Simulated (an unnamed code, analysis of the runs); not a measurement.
# Scatterers in a linear Ag chain, part 4 of 6

Which defect blocks the current most, and in which spin?

unnamed code; DFT LDA, plane waves, PAW; relaxation of a chain's period (the session's first sound run).

So far, conductance of the junction (G₀): step 5 (transmission between the leads, 13 atoms, defect S placed …) 0.437.

## (7) Relaxation of the scattering region, 12 atoms, spin none

This step: DFT LDA, plane waves, PAW; relaxation of a junction in a chain, ends held (unnamed code).

System of this step: linear Ag chain, one Ag replaced by Si. The cell holds 12 atoms: 11 Ag and 1 Si. Its edges and angles: a = 7.500 Å, b = 7.500 Å, c = 29.916 Å, α = 90.0°, β = 90.0°, γ = 90.0°. Regions: held atoms, 7 atoms (7 Ag); free atoms, 5 atoms (4 Ag and 1 Si). Vacuum lies along a and b. The structure's axis is c.

5 atoms at the defect are free to relax, while 7 stay where the perfect chain has them, so that the ends still repeat as a lead.

input.yaml reads:

```yaml
crystal:
  lattice:
    - [7.5, 0.0, 0.0]
    - [0.0, 7.5, 0.0]
    - [0.0, 0.0, 29.9164161237]
  atoms:
    - { symbol: Ag, position: [0.5, 0.5, 0.0] }
    - { symbol: Ag, position: [0.5, 0.5, 0.085038083] }
    - { symbol: Ag, position: [0.5, 0.5, 0.170076166] }
    - { symbol: Ag, position: [0.5, 0.5, 0.255114249] }
    - { symbol: Ag, position: [0.5, 0.5, 0.340152332] }
    - { symbol: Ag, position: [0.5, 0.5, 0.425190415] }
    - { symbol: Si, position: [0.5, 0.5, 0.5] }
    - { symbol: Ag, position: [0.5, 0.5, 0.574809585] }
    - { symbol: Ag, position: [0.5, 0.5, 0.659847668] }
    - { symbol: Ag, position: [0.5, 0.5, 0.744885751] }
    - { symbol: Ag, position: [0.5, 0.5, 0.829923834] }
    - { symbol: Ag, position: [0.5, 0.5, 0.914961917] }
kpoints:
  mp_grid: { grid: [1, 1, 3] }
scf:
  occupations: { method: fermi_dirac, width: 0.05 }
hamiltonian:
  xc: lda
relax:
  constraints: [{ sites: [0, 1, 2, 3, 9, 10, 11] }]
  f_tol: 0.03
  max_steps: 40
```

Run with:

```sh
$ dft run input.yaml --threads 4 --pin off --max-ram 8192MiB --backend cpu --events-out ev --progress --plain --runs-dir out
```

Numbers of over 12 decimals in the logs are rounded to 6 here.

The program printed:

```text
[...]
Crystal: 12 atoms, lattice volume = 1682.798 Å³
Basis set: ecut = 420 eV, 32907 PW (Γ)
Bands: 128, of which v1, the nominal top of the filled ones, is band 107 counted from 1 (106 counted from 0)
Symmetry: 16 space group operations
[...]
k-points: 2 of 3
[...]
SCF iter   1: F=—  HF=-82623.638723 eV  |F-HF|=—  |Δ(HF+E_count)|=         —  Δρ=3.86e-3  dr2=9.91e-1  ethr=1.77e-3  ⟨swp⟩=7.5  Hψ=1104  notcnv=0  defer=3
[...]
SCF iter   9: F=-82623.578957 eV  HF=-82623.578954 eV  |F-HF|=2.66e-6  |Δ(HF+E_count)|=   4.56e-6  Δρ=1.44e-5  dr2=9.12e-6  ethr=1.06e-8  ⟨swp⟩=4.0  Hψ=822  notcnv=0
smearing: bands 106 to 107 share 0.802 electrons (they would hold 1.000 with every lower band full and every higher one empty; bands counted from 0; each is filled to between 0.2005 and 0.2005 of a full level; at each k-point the levels lie within 1.6e-9 eV, against a smearing width of 0.0500 eV). The entropy term TS of this state is 0.1316 eV
SCF 1 converged in 9 iterations: F = -82623.578957 eV  dr2 = 9.12e-6
[...]
relax step   1: F+E_penalty+E_count = -82623.57895706 eV  Δ(F+E_penalty+E_count) = +0.000e0 eV  max|allowed force component| = 3.682e-1 eV/Å  Δτ_max = 0.0000 Å  (9 SCF iters, dr2 threshold 2.25e-5 eV, accepted)
[...]
SCF iter   7: F=-82623.588024 eV  HF=-82623.588025 eV  |F-HF|=1.07e-6  |Δ(HF+E_count)|=   1.19e-6  Δρ=8.50e-6  dr2=1.45e-6  ethr=3.98e-9  ⟨swp⟩=3.0  Hψ=844  notcnv=0
[...]
SCF 2 converged in 7 iterations: F = -82623.588024 eV  dr2 = 1.45e-6
relax step   2: F+E_penalty+E_count = -82623.58802380 eV  Δ(F+E_penalty+E_count) = -9.067e-3 eV  max|allowed force component| = 1.041e-1 eV/Å  Δτ_max = 0.0195 Å  (7 SCF iters, dr2 threshold 8.47e-6 eV, accepted)
SCF iter   1: F=—  HF=-82623.590423 eV  |F-HF|=—  |Δ(HF+E_count)|=         —  Δρ=2.15e-4  dr2=1.33e-3  ethr=7.13e-6  ⟨swp⟩=3.0  Hψ=461  notcnv=0  defer=21
[...]
SCF iter   8: F=-82623.588911 eV  HF=-82623.588911 eV  |F-HF|=1.83e-8  |Δ(HF+E_count)|=   1.31e-7  Δρ=1.26e-6  dr2=5.88e-8  ethr=4.69e-11  ⟨swp⟩=3.0  Hψ=1036  notcnv=0
[...]
SCF 3 converged in 8 iterations: F = -82623.588911 eV  dr2 = 5.88e-8
relax step   3: F+E_penalty+E_count = -82623.58891128 eV  Δ(F+E_penalty+E_count) = -8.875e-4 eV  max|allowed force component| = 3.953e-3 eV/Å  Δτ_max = 0.0082 Å  (8 SCF iters, accepted)
SCF converged after 8 iterations
Free energy (F): -82623.588911 eV
[...]
Internal energy: -82623.457340 eV  (E = F + TS)
E sigma→0 (E₀):  -82623.523126 eV
Entropy (-TS):   -0.131571 eV (-10.964 meV/atom)
Fermi energy:    -2.674565 eV
[...]
--- Forces (eV/Å), atoms counted from 1 ---
  atom   1  Ag     0.00000000    -0.00000000     0.00000000
  atom   2  Ag     0.00000000     0.00000000    -0.00854689
  atom   3  Ag     0.00000000     0.00000000     0.01527638
  atom   4  Ag     0.00000000     0.00000000    -0.11708292
  atom   5  Ag     0.00000000     0.00000000     0.00266118
  atom   6  Ag     0.00000000     0.00000000    -0.00395277
  atom   7  Si     0.00000000     0.00000000     0.00000000
  atom   8  Ag     0.00000000     0.00000000     0.00395277
  atom   9  Ag     0.00000000     0.00000000    -0.00266118
  atom  10  Ag     0.00000000     0.00000000     0.11708292
  atom  11  Ag     0.00000000     0.00000000    -0.01527638
  atom  12  Ag     0.00000000     0.00000000     0.00854689
  max |Σ_I F_I| component: 3.47e-18 eV/Å
--- Relaxed structure (3 steps of the walk, 3 accepted, 0 SCFs on fresh bases) ---
  F+E_penalty+E_count = -82623.58891128 eV   max|allowed force component| = 3.953e-3 eV/Å
  atoms:
    - { symbol: Ag, position: [0.5, 0.5, 0.0] }
    - { symbol: Ag, position: [0.5, 0.5, 0.085038083] }
    - { symbol: Ag, position: [0.5, 0.5, 0.170076166] }
    - { symbol: Ag, position: [0.5, 0.5, 0.255114249] }
    - { symbol: Ag, position: [0.5, 0.5, 0.339729] }
    - { symbol: Ag, position: [0.5, 0.5, 0.424264] }
    - { symbol: Si, position: [0.5, 0.5, 0.500000] }
    - { symbol: Ag, position: [0.5, 0.5, 0.575736] }
    - { symbol: Ag, position: [0.5, 0.5, 0.660271] }
    - { symbol: Ag, position: [0.5, 0.5, 0.744885751] }
    - { symbol: Ag, position: [0.5, 0.5, 0.829924] }
    - { symbol: Ag, position: [0.5, 0.5, 0.914961917] }
```

Wall time 17 s (4 threads of Arm Neoverse V2, shared host); peak memory 2 GiB; 67 s of CPU time.

The steps of the relaxation:

```
step  energy less that of the first step (eV)  largest force component (eV/Å)
   1                                   0.0000                          0.3682
   2                                  -0.0091                          0.1041
   3                                  -0.0100                          0.0040
```

Forces are held to the 16 operations that the run works with; a distortion that breaks them can't arise in this run.

The atoms that moved most (Å):

```csv
atom,dx,dy,dz,length
Ag6,0.000,0.000,-0.028,0.028
Ag8,0.000,0.000,0.028,0.028
Ag9,0.000,0.000,0.013,0.013
Ag5,0.000,0.000,-0.013,0.013
```

Final coordinates:

```cif
data_structure
_symmetry_space_group_name_H-M 'P 1'
_symmetry_Int_Tables_number 1
_cell_length_a 7.5000
_cell_length_b 7.5000
_cell_length_c 29.9164
_cell_angle_alpha 90.000
_cell_angle_beta 90.000
_cell_angle_gamma 90.000
_cell_volume 1682.80
loop_
_atom_site_label
_atom_site_type_symbol
_atom_site_fract_x
_atom_site_fract_y
_atom_site_fract_z
_atom_site_occupancy
Ag1 Ag 0.50000 0.50000 0.00000 1
Ag2 Ag 0.50000 0.50000 0.08504 1
Ag3 Ag 0.50000 0.50000 0.17008 1
Ag4 Ag 0.50000 0.50000 0.25511 1
Ag5 Ag 0.50000 0.50000 0.33973 1
Ag6 Ag 0.50000 0.50000 0.42426 1
Si7 Si 0.50000 0.50000 0.50000 1
Ag8 Ag 0.50000 0.50000 0.57574 1
Ag9 Ag 0.50000 0.50000 0.66027 1
Ag10 Ag 0.50000 0.50000 0.74489 1
Ag11 Ag 0.50000 0.50000 0.82992 1
Ag12 Ag 0.50000 0.50000 0.91496 1
```

Numbers from this step:

| Property | Result |
| --- | --- |
| energy at zero smearing | -82623.5231 eV |

The largest force component on a free atom ends at 0.004 eV/Å, under the limit of 0.03. Si ends nearest to Ag at 2.27 Å and Ag at 2.27 Å.

## (8) Transmission, 12 atoms, defect one Ag replaced by Si

This step: DFT LDA, plane waves, PAW; transmission of a junction in a chain (unnamed code).

The transmission is computed for this geometry in the same way.

input.yaml reads:

```yaml
crystal:
  lattice:
    - [7.5, 0.0, 0.0]
    - [0.0, 7.5, 0.0]
    - [0.0, 0.0, 29.9164161237]
  atoms:
    - { symbol: Ag, position: [0.5, 0.5, 0.0] }
    - { symbol: Ag, position: [0.5, 0.5, 0.085038083] }
    - { symbol: Ag, position: [0.5, 0.5, 0.170076166] }
    - { symbol: Ag, position: [0.5, 0.5, 0.255114249] }
    - { symbol: Ag, position: [0.5, 0.5, 0.3397291863] }
    - { symbol: Ag, position: [0.5, 0.5, 0.4242636919] }
    - { symbol: Si, position: [0.5, 0.5, 0.5] }
    - { symbol: Ag, position: [0.5, 0.5, 0.5757363081] }
    - { symbol: Ag, position: [0.5, 0.5, 0.6602708137] }
    - { symbol: Ag, position: [0.5, 0.5, 0.744885751] }
    - { symbol: Ag, position: [0.5, 0.5, 0.829923834] }
    - { symbol: Ag, position: [0.5, 0.5, 0.914961917] }
kpoints:
  mp_grid: { grid: [1, 1, 5] }
scf:
  occupations: { method: fermi_dirac, width: 0.05 }
hamiltonian:
  xc: lda
output:
  transmission:
    e_range: [-2, 2]
    de: 0.035
    kmesh: [1, 1]
    reduced_basis: true
    leads: [[11, 0]]
  dos: { projected: true, e_range: [-4, 3] }
  write_potential: true
  write_density: true
  volumetric_format: npy
```

The program printed:

```text
[...]
Crystal: 12 atoms, lattice volume = 1682.798 Å³
Basis set: ecut = 420 eV, 32907 PW (Γ)
Bands: 128, of which v1, the nominal top of the filled ones, is band 107 counted from 1 (106 counted from 0)
Symmetry: 16 space group operations
[...]
k-points: 3 of 5
[...]
SCF iter   1: F=—  HF=-82623.668857 eV  |F-HF|=—  |Δ(HF+E_count)|=         —  Δρ=4.10e-3  dr2=1.55e0  ethr=1.77e-3  ⟨swp⟩=7.7  Hψ=1632  notcnv=0  defer=4
[...]
SCF iter  12: F=-82623.588571 eV  HF=-82623.588571 eV  |F-HF|=2.18e-8  |Δ(HF+E_count)|=   1.43e-7  Δρ=1.51e-6  dr2=7.88e-8  ethr=4.69e-11  ⟨swp⟩=13.0  Hψ=1555  notcnv=0
SCF 1 converged in 12 iterations: F = -82623.588571 eV  dr2 = 7.88e-8
[...]
transmission: 38 of 228 steps passed
transmission: 76 of 228 steps passed
[...]
transmission: 228 of 228 steps passed
SCF converged after 12 iterations
Free energy (F): -82623.588571 eV
[...]
Internal energy: -82623.458387 eV  (E = F + TS)
E sigma→0 (E₀):  -82623.523479 eV
Entropy (-TS):   -0.130184 eV (-10.849 meV/atom)
Fermi energy:    -2.693897 eV
[...]
--- Band table (eV) ---
  k-point 0: bands = [... 103 lower, -3.7229, -3.2542, -3.1389, -2.6235, -2.6235, -2.3246, -2.0623, -0.8305, ... 17 higher]
  k-point 1: bands = [... 103 lower, -3.6664, -3.3434, -3.0330, -2.6235, -2.6235, -2.4599, -1.9116, -0.9850, ... 17 higher]
  k-point 2: bands = [... 103 lower, -3.5859, -3.4507, -2.8776, -2.6477, -2.6235, -2.6235, -1.6977, -1.2177, ... 17 higher]
--- Transmission ---
  basis      : 497 plane waves across, 38 finite elements along
  points     : 1, standing for a mesh of 1 x 1
[...]
filled         : 7.7 meV over the level at which it is neutral
    channels       : 1.000000e0 a spin
[...]
junction   : crystal 0 to crystal 0, 0.57 to 27.95 Å
    transmission   : 8.172849e-1 a spin
[...]
conductance    : 1.1225e14 S/m² at 300 K (1.1222e14 on every other energy)
[...]
resistance     : 1.6489e-3 Ω µm² beyond half of each lead's own
```

The job ended after 44 s (4 threads; peak memory 2.8 GiB; 2.8 min of CPU time).

This step gave:

| Property | Result |
| --- | --- |
| energy at zero smearing | -82623.5235 eV |
| transmission at the energy nearest the Fermi level, one spin | 0.8173 |
| step of the lead's Hamiltonian | 61.4 meV |
| conductance of the junction | 0.8149 G₀ |

Table of transmission, one spin by energy, zero at the Fermi level:

energy (eV), transmission, one spin and a bar:
```
    -2.00      0.006 
    -1.90      0.003 
    -1.79      0.001 
    -1.69      0.000 
    -1.58      0.000 
    -1.48      0.000 
    -1.37      0.000 
    -1.23      0.000 
    -1.16      0.952 ##############################
    -1.12      0.867 ###########################
    -1.02      0.854 ###########################
    -0.92      0.822 ##########################
    -0.81      0.769 ########################
    -0.70      0.744 #######################
    -0.60      0.755 ########################
    -0.49      0.789 #########################
    -0.39      0.823 ##########################
    -0.28      0.844 ###########################
    -0.21      0.848 ###########################
    -0.18      0.847 ###########################
    -0.07      0.834 ##########################
    -0.01      0.817 ##########################
     0.07      0.796 #########################
     0.17      0.759 ########################
     0.28      0.721 #######################
     0.38      0.685 ######################
     0.48      0.655 #####################
     0.59      0.629 ####################
     0.69      0.608 ###################
     0.80      0.592 ###################
     0.91      0.579 ##################
     1.01      0.567 ##################
     1.11      0.557 ##################
     1.22      0.547 #################
     1.36      0.534 #################
     1.47      0.523 ################
     1.57      0.511 ################
     1.68      0.499 ################
     1.78      0.487 ###############
     1.89      0.474 ###############
     1.99      0.460 ###############
```

The open channels of the lead, one spin by energy, zero at the Fermi level:

| energy (eV) | open channels of the lead, one spin |
| --- | --- |
| -2.00 | 3 |
| -1.90 | 3 |
| -1.79 | 3 |
| -1.69 | 3 |
| -1.58 | 1 |
| -1.48 | 1 |
| -1.37 | 0 |
| -1.23 | 0 |
| -1.12 | 1 |
| -1.02 | 1 |
| -0.92 | 1 |
| -0.81 | 1 |
| -0.70 | 1 |
| -0.60 | 1 |
| -0.49 | 1 |
| -0.39 | 1 |
| -0.28 | 1 |
| -0.18 | 1 |
| -0.07 | 1 |
| -0.01 | 1 |
| 0.07 | 1 |
| 0.17 | 1 |
| 0.28 | 1 |
| 0.38 | 1 |
| 0.48 | 1 |
| 0.59 | 1 |
| 0.69 | 1 |
| 0.80 | 1 |
| 0.91 | 1 |
| 1.01 | 1 |
| 1.11 | 1 |
| 1.22 | 1 |
| 1.36 | 1 |
| 1.47 | 1 |
| 1.57 | 1 |
| 1.68 | 1 |
| 1.78 | 1 |
| 1.89 | 1 |
| 1.99 | 1 |

Projected DOS an atom over height of the atomic layer and energy from the Fermi level. Layers: Ag Ag Ag Ag Ag Ag Si Ag Ag Ag Ag Ag (hydrogen named only where alone); broadened by a Gaussian of 0.15 eV, since few k-points sample the long cell.

Values in states/eV, 22 rows by 12 columns, each cell a mean:
```
 0.0  0.2  0.3  0.1  0.1  0.2  0.1  0.2  0.1  0.1  0.3  0.2
 0.3  0.1  0.1  0.2  0.1  0.1  0.2  0.1  0.1  0.2  0.1  0.1
 0.6  0.2  0.3  0.5  0.1  0.2  0.3  0.2  0.1  0.5  0.3  0.2
 0.4  0.1  0.2  0.3  0.1  0.2  0.2  0.2  0.1  0.3  0.2  0.1
 0.1  0.4  0.1  0.3  0.2  0.2  2.0  0.2  0.2  0.3  0.1  0.4
 0.2  0.6  0.2  0.5  0.3  0.6  8.3  0.6  0.3  0.5  0.2  0.6
 0.5  0.3  0.4  0.4  0.4  0.4  4.2  0.4  0.4  0.4  0.4  0.3
 0.6  0.3  0.6  0.4  0.5  0.2  0.4  0.2  0.5  0.4  0.6  0.3
 0.4  0.7  0.7  0.4  0.7  0.2  0.2  0.2  0.7  0.4  0.7  0.7
 1.0  1.0  0.8  0.8  1.0  0.2  0.3  0.2  1.0  0.8  0.8  1.0
 1.2  1.1  1.2  1.3  1.4  0.2  0.2  0.2  1.4  1.3  1.2  1.1
 1.0  0.9  0.9  0.7  0.6  0.1  0.1  0.1  0.6  0.7  0.9  0.9
 2.4  2.4  2.1  1.2  0.4  0.3  0.3  0.3  0.4  1.2  2.1  2.4
 2.3  2.7  3.7  2.8  1.2  1.5  1.4  1.5  1.2  2.8  3.7  2.7
 3.8  2.2  3.2  3.4  2.1  0.9  0.8  0.9  2.1  3.4  3.2  2.2
 8.3  5.3  7.3  4.7  4.5  0.3  0.1  0.3  4.5  4.7  7.3  5.3
 6.4  9.0  7.3  7.3 10.9  0.4  0.1  0.4 10.9  7.3  7.3  9.0
 4.8  5.1  4.8  6.3  8.3  0.4  0.1  0.4  8.3  6.3  4.8  5.1
 1.8  2.2  2.3  1.7  3.1  0.5  0.1  0.5  3.1  1.7  2.3  2.2
 1.7  2.4  1.2  2.2  1.9  0.6  0.1  0.6  1.9  2.2  1.2  2.4
 2.8  3.2  2.5  4.4  1.9  2.8  0.2  2.8  1.9  4.4  2.5  3.2
 2.1  2.6  2.4  2.7  1.0 12.9  0.2 12.9  1.0  2.7  2.4  2.6
```
Columns: height of the atomic layer (Å) from 0 to 27.4 (not evenly spaced); rows upwards: energy from the Fermi level (eV) from -3.98 to 1.47.

The conductance is 0.815 G₀, with 1 channel a spin open in the lead. The lead's Hamiltonian steps by 61.4 meV, which the program calls too much for a lead.

## (9) Conductance and thermopower from T(E), 12 atoms

This step: Landauer integrals over the computed T(E), interpolated linearly between its energies (analysis of the runs above).

Numbers from this step:

```
conductance at 300 K, interpolated from T(E) : 0.8148 G₀
thermopower at 300 K                         : 2.443 μV/K
Lorenz number over L0                        : 0.9953
```

T(E) held rigid; rough near sharp steps of T(E). Conductance at 300 K against shift of the leads' level:

```csv
shift of the leads' level (eV),conductance at 300 K (G₀)
-1.30,0.00866
-1.20,0.278
-1.10,0.824
-1.00,0.846
-0.90,0.813
-0.80,0.769
-0.70,0.748
-0.60,0.758
-0.50,0.787
-0.40,0.819
-0.30,0.840
-0.20,0.846
-0.10,0.837
0.00,0.815
0.10,0.784
0.25,0.730
0.35,0.696
0.45,0.665
0.55,0.639
0.65,0.617
0.75,0.600
0.85,0.586
0.95,0.574
1.05,0.563
1.15,0.554
1.25,0.544
1.35,0.534
1.45,0.524
1.55,0.514
1.65,0.502
```

T(E) held rigid; rough near sharp steps of T(E). The thermopower at 300 K by shift of the leads' level:

| shift of the leads' level (eV) | thermopower at 300 K (μV/K) |
| --- | --- |
| -1.30 | -479 |
| -1.15 | -61.5 |
| -1.00 | 1.09 |
| -0.90 | 3.97 |
| -0.75 | 2.02 |
| -0.60 | -2.09 |
| -0.45 | -2.88 |
| -0.30 | -1.23 |
| -0.20 | 0.150 |
| -0.05 | 1.96 |
| 0.10 | 3.16 |
| 0.25 | 3.58 |
| 0.40 | 3.32 |
| 0.55 | 2.73 |
| 0.65 | 2.30 |
| 0.80 | 1.75 |
| 0.95 | 1.41 |
| 1.10 | 1.27 |
| 1.25 | 1.29 |
| 1.35 | 1.36 |
| 1.50 | 1.52 |
| 1.65 | 1.70 |

The two levels move by half the bias each and T(E) is held rigid. Table of current from the zero-bias T(E) by bias:

```
bias (V)  current from the zero-bias T(E) (μA)
   0.000                                     0
   0.100                                  6.31
   0.200                                  12.6
   0.300                                  18.9
   0.400                                  25.1
   0.500                                  31.2
   0.600                                  37.3
   0.700                                  43.2
   0.800                                  49.1
   0.900                                  54.8
   1.000                                  60.5
   1.100                                  66.0
   1.200                                  71.4
   1.300                                  76.7
   1.400                                  82.0
   1.500                                  87.2
   1.600                                  92.5
   1.700                                  97.8
   1.800                                   103
   1.900                                   109
   2.000                                   114
```

The thermopower is 2.44 μV/K. The Lorenz ratio is 1.00, where the Wiedemann-Franz law gives 1. Moving the level by up to 0.1 eV either way gives 1.4 to 3.2 μV/K.

(Continued in part 5 of 6.)

[Logs are printed without paths, hosts, clocks, repeated set-up lines and the standing remarks that a program may print on its own settings, such as how far it seeks lower states.]

[Hosts, paths, dates, database ids (printed as entryN), source tags and the programs' standing remarks are cut or masked in the printed files.]
